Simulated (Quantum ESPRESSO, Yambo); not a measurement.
# Gap slopes of AlN (honeycomb monolayer) from G0W0 (biaxial strain), part 2 of 2

Does PBE give the same change of gap under biaxial strain as G0W0? The case is AlN (honeycomb monolayer).

Quantum ESPRESSO 7.5 and Yambo 5.3.0; PBE and many-body steps on it, plane waves. Known limits of the many-body steps: not at the basis limit; bindings not settled in the k mesh.

So far. Step 7 (G0W0, strain -1 %): The gap on the mesh goes from 2.99 eV to 5.15 eV, a correction of +2.16 eV. Step 8 (Excitons, strain -1 %): The lowest state lies at 3.970 eV, 1.743 eV under the direct gap.

## Step 9: G0W0, strain +1 %

This step: G0W0 on PBE, plane waves, norm-conserving pseudopotentials.

The cell differs from the one that the last finished run ended in (a 3.096 → 3.159 Å, b 3.096 → 3.159 Å).

File gw8.in:

```
HF_and_locXC
gw0
dyson
ppa
em1d
rim_cut
rim_w
RandQpts= 3000000
RandGvec= 100 RL
CUTGeo= "slab z"
RandGvecW= 9 RL
EXXRLvcs= 72 Ry
VXCRLvcs= 288 Ry
Chimod= "HARTREE"
% BndsRnXp
 1 | 59 |
%
NGsBlkXp= 317 RL
% LongDrXp
 1 | 1 | 0 |
%
% GbndRnge
 1 | 59 |
%
DysSolver= "n"
ExtendOut
PPAPntXp= 27.21138 eV
% QPkrange
 12 | 12 | 3 | 6 |
 1 | 1 | 3 | 6 |
%
```

Started as:

```console
OMP_NUM_THREADS=2 mpirun -n 4 yambo -F gw8.in -J gw8 -C gw8 > gw8.log
```

Output:

```text
 Yambo, version 5.3.0

 [02] CORE Variables Setup
 =========================

  [... cell, symmetries and grids as in the set-up ...]

  [02.05] Energies & Occupations
  ==============================

  [X] === General ===
  [X] Electronic Temperature                        :  0.000000  0.000000 [eV K]
  [X] Bosonic    Temperature                        :  0.000000  0.000000 [eV K]
  [X] Finite Temperature mode                       : no
  [X] El. density                                   :  0.66135E+23 [cm-3]
[...]
QP @ state[ 1 ] b range                          :   3   6
  QP @ state[ 2 ] K range                          :  12  12
  QP @ state[ 2 ] b range                          :   3   6
  GF energies kind                                 : Perdew, Burke & Ernzerhof(X)+Perdew, Burke & Ernzerhof(C)
  GF WF`s kind                                     : Perdew, Burke & Ernzerhof(X)+Perdew, Burke & Ernzerhof(C)
  Xs energies kind                                 : Perdew, Burke & Ernzerhof(X)+Perdew, Burke & Ernzerhof(C)
  Xs WF`s kind                                     : Perdew, Burke & Ernzerhof(X)+Perdew, Burke & Ernzerhof(C)

 [14] Game Over & Game summary
```

Numbers from this step:

```
G0W0 gap on the points computed              : 4.920 eV
starting gap on the mesh                     : 2.812 eV
k of the valence top                         : 0.3333, 0.3333, 0
k of the conduction bottom                   : 0, 0, 0
least direct G0W0 gap on the computed points : 5.556 eV
```

The gap on the mesh goes from 2.81 eV to 4.92 eV, a correction of +2.11 eV.

Again on this cell's own states.

## Step 10: Excitons, strain +1 %

This step: Bethe-Salpeter equation on PBE with a scissors shift, plane waves, norm-conserving pseudopotentials.

File bse9.in:

```
optics
bss
bse
em1s
dipoles
rim_cut
rim_w
RandQpts= 3000000
RandGvec= 100 RL
CUTGeo= "slab z"
RandGvecW= 9 RL
Chimod= "HARTREE"
BSKmod= "SEX"
BSEmod= "resonant"
BSSmod= "d"
BSENGexx= 30 Ry
BSENGBlk= 4 Ry
% BSEQptR
 1 | 1 |
%
% BSEBands
 3 | 5 |
%
% BEnRange
 0 | 8 | eV
%
% BDmRange
 0.05 | 0.05 | eV
%
BEnSteps= 161
% BLongDir
 1 | 0 | 0 |
%
% BndsRnXs
 1 | 18 |
%
NGsBlkXs= 4 Ry
% LongDrXs
 1 | 1 | 0 |
%
% KfnQP_E
 2.001 | 1.0 | 1.0 |
%
WRbsWF
FFTGvecs= 32 Ry
```

Started as:

```console
OMP_NUM_THREADS=2 mpirun -n 4 yambo -F bse9.in -J bse9 -C bse9 > bse9.log
```

Output:

```text
 Yambo, version 5.3.0

 [02] CORE Variables Setup
 =========================

  [... cell, symmetries and grids as in the set-up ...]

  [02.05] Energies & Occupations
  ==============================

  [X] === General ===
  [X] Electronic Temperature                        :  0.000000  0.000000 [eV K]
  [X] Bosonic    Temperature                        :  0.000000  0.000000 [eV K]
  [X] Finite Temperature mode                       : no
  [X] El. density                                   :  0.66135E+23 [cm-3]
[...]
< -Wc [G = 5,G`=0] > 0.501194E-4  0.00000 * < -Wc [G = 6,G`=0] >-0.313201E-4  0.00000
     < -Wc [G = 7,G`=0] >-0.313201E-4  0.00000 * < -Wc [G = 8,G`=0] > 0.189742E-5  0.00000
     < -Wc [G = 9,G`=0] > 0.189742E-5  0.00000

    [09.01.05.04] Screened interaction header I/O
    =============================================

    [09.01.05.05] Main kernel loop
    ==============================

    [09.01.05.06] Wave-Function Phases
    ==================================

    [BSE] WF phases found       :  53.00926 [o/o]

   [09.01.06] BSE solver(s) @q1
   ============================

   [09.01.07] Diago Solver @q1
   ===========================

 [12] Game Over & Game summary
```

Numbers from this step:

```yaml
transitions_in_the_window: 162
direct_gap_of_the_transition_levels: 5.556 eV
lowest_state: 3.871 eV
first_strong_exciton_over_a_fiftieth_of_the_strongest_listed: 3.871 eV
binding_of_the_lowest_state_below_the_direct_gap: 1.685 eV
```

The lowest state lies at 3.871 eV, 1.685 eV under the direct gap.

## Step 11: G0W0, strain -2 %

This step: G0W0 on PBE, plane waves, norm-conserving pseudopotentials.

The cell differs from the one that the last finished run ended in (a 3.159 → 3.065 Å, b 3.159 → 3.065 Å).

gw3.in is the same as gw8.in of step 9.

Started as:

```console
OMP_NUM_THREADS=2 mpirun -n 4 yambo -F gw3.in -J gw3 -C gw3 > gw3.log
```

Output:

```text
 Yambo, version 5.3.0

 [02] CORE Variables Setup
 =========================

  [... cell, symmetries and grids as in the set-up ...]

  [02.05] Energies & Occupations
  ==============================

  [X] === General ===
  [X] Electronic Temperature                        :  0.000000  0.000000 [eV K]
  [X] Bosonic    Temperature                        :  0.000000  0.000000 [eV K]
  [X] Finite Temperature mode                       : no
  [X] El. density                                   :  0.70246E+23 [cm-3]
[...]
QP @ state[ 1 ] b range                          :   3   6
  QP @ state[ 2 ] K range                          :  12  12
  QP @ state[ 2 ] b range                          :   3   6
  GF energies kind                                 : Perdew, Burke & Ernzerhof(X)+Perdew, Burke & Ernzerhof(C)
  GF WF`s kind                                     : Perdew, Burke & Ernzerhof(X)+Perdew, Burke & Ernzerhof(C)
  Xs energies kind                                 : Perdew, Burke & Ernzerhof(X)+Perdew, Burke & Ernzerhof(C)
  Xs WF`s kind                                     : Perdew, Burke & Ernzerhof(X)+Perdew, Burke & Ernzerhof(C)

 [14] Game Over & Game summary
```

Numbers from this step:

| Item | Value |
| --- | --- |
| G0W0 gap on the points computed | 5.255 eV |
| starting gap on the mesh | 3.073 eV |
| k of the valence top | 0.3333, 0.3333, 0 |
| k of the conduction bottom | 0, 0, 0 |
| least direct G0W0 gap on the computed points | 5.774 eV |

The gap on the mesh goes from 3.07 eV to 5.25 eV, a correction of +2.18 eV.

Again on this cell's own states.

## Step 12: Excitons, strain -2 %

This step: Bethe-Salpeter equation on PBE with a scissors shift, plane waves, norm-conserving pseudopotentials.

bse4.in, as its differences from bse9.in of step 10:

```diff
@@ -34,3 +34,3 @@
 % BndsRnXs
- 1 | 18 |
+ 1 | 17 |
 %
@@ -41,3 +41,3 @@
 % KfnQP_E
- 2.001 | 1.0 | 1.0 |
+ 2.064 | 1.0 | 1.0 |
 %
```

Started as:

```console
OMP_NUM_THREADS=2 mpirun -n 4 yambo -F bse4.in -J bse4 -C bse4 > bse4.log
```

Output:

```text
 Yambo, version 5.3.0

 [02] CORE Variables Setup
 =========================

  [... cell, symmetries and grids as in the set-up ...]

  [02.05] Energies & Occupations
  ==============================

  [X] === General ===
  [X] Electronic Temperature                        :  0.000000  0.000000 [eV K]
  [X] Bosonic    Temperature                        :  0.000000  0.000000 [eV K]
  [X] Finite Temperature mode                       : no
  [X] El. density                                   :  0.70246E+23 [cm-3]
[...]
< -Wc [G = 5,G`=0] > 0.528283E-4  0.00000 * < -Wc [G = 6,G`=0] >-0.323420E-4  0.00000
     < -Wc [G = 7,G`=0] >-0.323420E-4  0.00000 * < -Wc [G = 8,G`=0] > 0.196183E-5  0.00000
     < -Wc [G = 9,G`=0] > 0.196183E-5  0.00000

    [09.01.05.04] Screened interaction header I/O
    =============================================

    [09.01.05.05] Main kernel loop
    ==============================

    [09.01.05.06] Wave-Function Phases
    ==================================

    [BSE] WF phases found       :  53.00926 [o/o]

   [09.01.06] BSE solver(s) @q1
   ============================

   [09.01.07] Diago Solver @q1
   ===========================

 [12] Game Over & Game summary
```

This step gave:

- transitions in the window: 162
- direct gap of the transition levels: 5.773 eV
- lowest state: 4.003 eV
- first strong exciton (over a fiftieth of the strongest listed): 4.003 eV
- binding of the lowest state below the direct gap: 1.770 eV

The lowest state lies at 4.003 eV, 1.770 eV under the direct gap.

## Step 13: G0W0, strain +4 %

This step: G0W0 on PBE, plane waves, norm-conserving pseudopotentials.

The cell differs from the one that the last finished run ended in (a 3.065 → 3.252 Å, b 3.065 → 3.252 Å).

gw10.in is the same as gw3.in of step 11.

Started as:

```console
OMP_NUM_THREADS=2 mpirun -n 4 yambo -F gw10.in -J gw10 -C gw10 > gw10.log
```

Output:

```text
 Yambo, version 5.3.0

 [02] CORE Variables Setup
 =========================

  [... cell, symmetries and grids as in the set-up ...]

  [02.05] Energies & Occupations
  ==============================

  [X] === General ===
  [X] Electronic Temperature                        :  0.000000  0.000000 [eV K]
  [X] Bosonic    Temperature                        :  0.000000  0.000000 [eV K]
  [X] Finite Temperature mode                       : no
  [X] El. density                                   :  0.62375E+23 [cm-3]
[...]
QP @ state[ 1 ] b range                          :   3   6
  QP @ state[ 2 ] K range                          :  12  12
  QP @ state[ 2 ] b range                          :   3   6
  GF energies kind                                 : Perdew, Burke & Ernzerhof(X)+Perdew, Burke & Ernzerhof(C)
  GF WF`s kind                                     : Perdew, Burke & Ernzerhof(X)+Perdew, Burke & Ernzerhof(C)
  Xs energies kind                                 : Perdew, Burke & Ernzerhof(X)+Perdew, Burke & Ernzerhof(C)
  Xs WF`s kind                                     : Perdew, Burke & Ernzerhof(X)+Perdew, Burke & Ernzerhof(C)

 [14] Game Over & Game summary
```

Numbers from this step:

* G0W0 gap on the points computed: 4.508 eV
* starting gap on the mesh: 2.487 eV
* k of the valence top: 0.3333, 0.3333, 0
* k of the conduction bottom: 0, 0, 0
* least direct G0W0 gap on the computed points: 5.242 eV

The gap on the mesh goes from 2.49 eV to 4.51 eV, a correction of +2.02 eV.

Again on this cell's own states.

## Step 14: Excitons, strain +4 %

This step: Bethe-Salpeter equation on PBE with a scissors shift, plane waves, norm-conserving pseudopotentials.

bse11.in, as its differences from bse4.in of step 12:

```diff
@@ -24,3 +24,3 @@
 % BEnRange
- 0 | 8 | eV
+ 0 | 7 | eV
 %
@@ -29,3 +29,3 @@
 %
-BEnSteps= 161
+BEnSteps= 141
 % BLongDir
@@ -34,3 +34,3 @@
 % BndsRnXs
- 1 | 17 |
+ 1 | 19 |
 %
@@ -41,3 +41,3 @@
 % KfnQP_E
- 2.064 | 1.0 | 1.0 |
+ 1.923 | 1.0 | 1.0 |
 %
```

Started as:

```console
OMP_NUM_THREADS=2 mpirun -n 4 yambo -F bse11.in -J bse11 -C bse11 > bse11.log
```

Output:

```text
 Yambo, version 5.3.0

 [02] CORE Variables Setup
 =========================

  [... cell, symmetries and grids as in the set-up ...]

  [02.05] Energies & Occupations
  ==============================

  [X] === General ===
  [X] Electronic Temperature                        :  0.000000  0.000000 [eV K]
  [X] Bosonic    Temperature                        :  0.000000  0.000000 [eV K]
  [X] Finite Temperature mode                       : no
  [X] El. density                                   :  0.62375E+23 [cm-3]
[...]
< -Wc [G = 5,G`=0] > 0.476696E-4  0.00000 * < -Wc [G = 6,G`=0] >-0.301437E-4  0.00000
     < -Wc [G = 7,G`=0] >-0.301437E-4  0.00000 * < -Wc [G = 8,G`=0] > 0.177049E-5  0.00000
     < -Wc [G = 9,G`=0] > 0.177049E-5  0.00000

    [09.01.05.04] Screened interaction header I/O
    =============================================

    [09.01.05.05] Main kernel loop
    ==============================

    [09.01.05.06] Wave-Function Phases
    ==================================

    [BSE] WF phases found       :  50.92593 [o/o]

   [09.01.06] BSE solver(s) @q1
   ============================

   [09.01.07] Diago Solver @q1
   ===========================

 [12] Game Over & Game summary
```

This step gave:

```
transitions in the window                                      : 162
direct gap of the transition levels                            : 5.242 eV
lowest state                                                   : 3.648 eV
first strong exciton (over a fiftieth of the strongest listed) : 3.648 eV
binding of the lowest state below the direct gap               : 1.594 eV
```

The lowest state lies at 3.648 eV, 1.594 eV under the direct gap.

## Step 15: The series

One mesh (9×9×1), Godby-Needs plasmon pole, 59 bands in every cell; biaxial strain per length. Fractional positions are the same in all cells. Bindings count from the shifted direct gap of the exciton run. Plane waves in the screening: 319, 319, 317, 317 and 317.

```
strain (%)  PBE gap (eV)  G0W0 gap (eV)  least direct G0W0 gap (eV)                  G0W0 edges  lowest exciton (eV)  binding (eV)
        -2         3.073          5.255                       5.774  (0.333, 0.333, 0.000) to Γ                4.003         1.770
        -1         2.993          5.151                       5.712  (0.333, 0.333, 0.000) to Γ                3.970         1.743
        +0         2.906          5.040                       5.640  (0.333, 0.333, 0.000) to Γ                3.927         1.713
        +1         2.812          4.920                       5.556  (0.333, 0.333, 0.000) to Γ                3.871         1.685
        +4         2.487          4.508                       5.242  (0.333, 0.333, 0.000) to Γ                3.648         1.594
```

## Step 16: Results

```
slope under compression      : −83 (PBE) and −108 (G0W0) meV per %
slope under tension          : −106 (PBE) and −134 (G0W0) meV per %
GW settings, unstrained cell : 9×9×1 mesh, 59 bands
known limits                 : not at the basis limit
```

**Reading.** On the side of compression the slopes of gap against strain are −83 (PBE) and −108 (G0W0) meV per %. On the side of tension the slopes of gap against strain are −106 (PBE) and −134 (G0W0) meV per %. The lowest exciton goes from 4.00 eV to 3.65 eV and its binding from 1.77 eV to 1.59 eV, on one mesh that does not settle the binding. Gaps are read on the mesh, so a valley between its points is missed. Bands and cutoff are finite, so the gap is not at the basis limit. The miss can reach some tenths of an eV and take either sign; the mesh is an error of its own. In the G0W0 run levels were corrected at 2 k points alone, so a gap called «on the mesh» is the least over those, and an edge elsewhere would be missed.

[Paths, hosts, dates, memory and timing lines, banners, echoed tables and standing remarks are left out of the program output.]

[Logs are printed without paths, hosts, clocks, repeated set-up lines and the standing remarks that a program may print on its own settings, such as how far it seeks lower states.]

[Runs of the session that timed out or met a known fault of the program may be left out.]

[Hosts, paths, dates, database ids (printed as entryN), source tags and the programs' standing remarks are cut or masked in the printed files.]
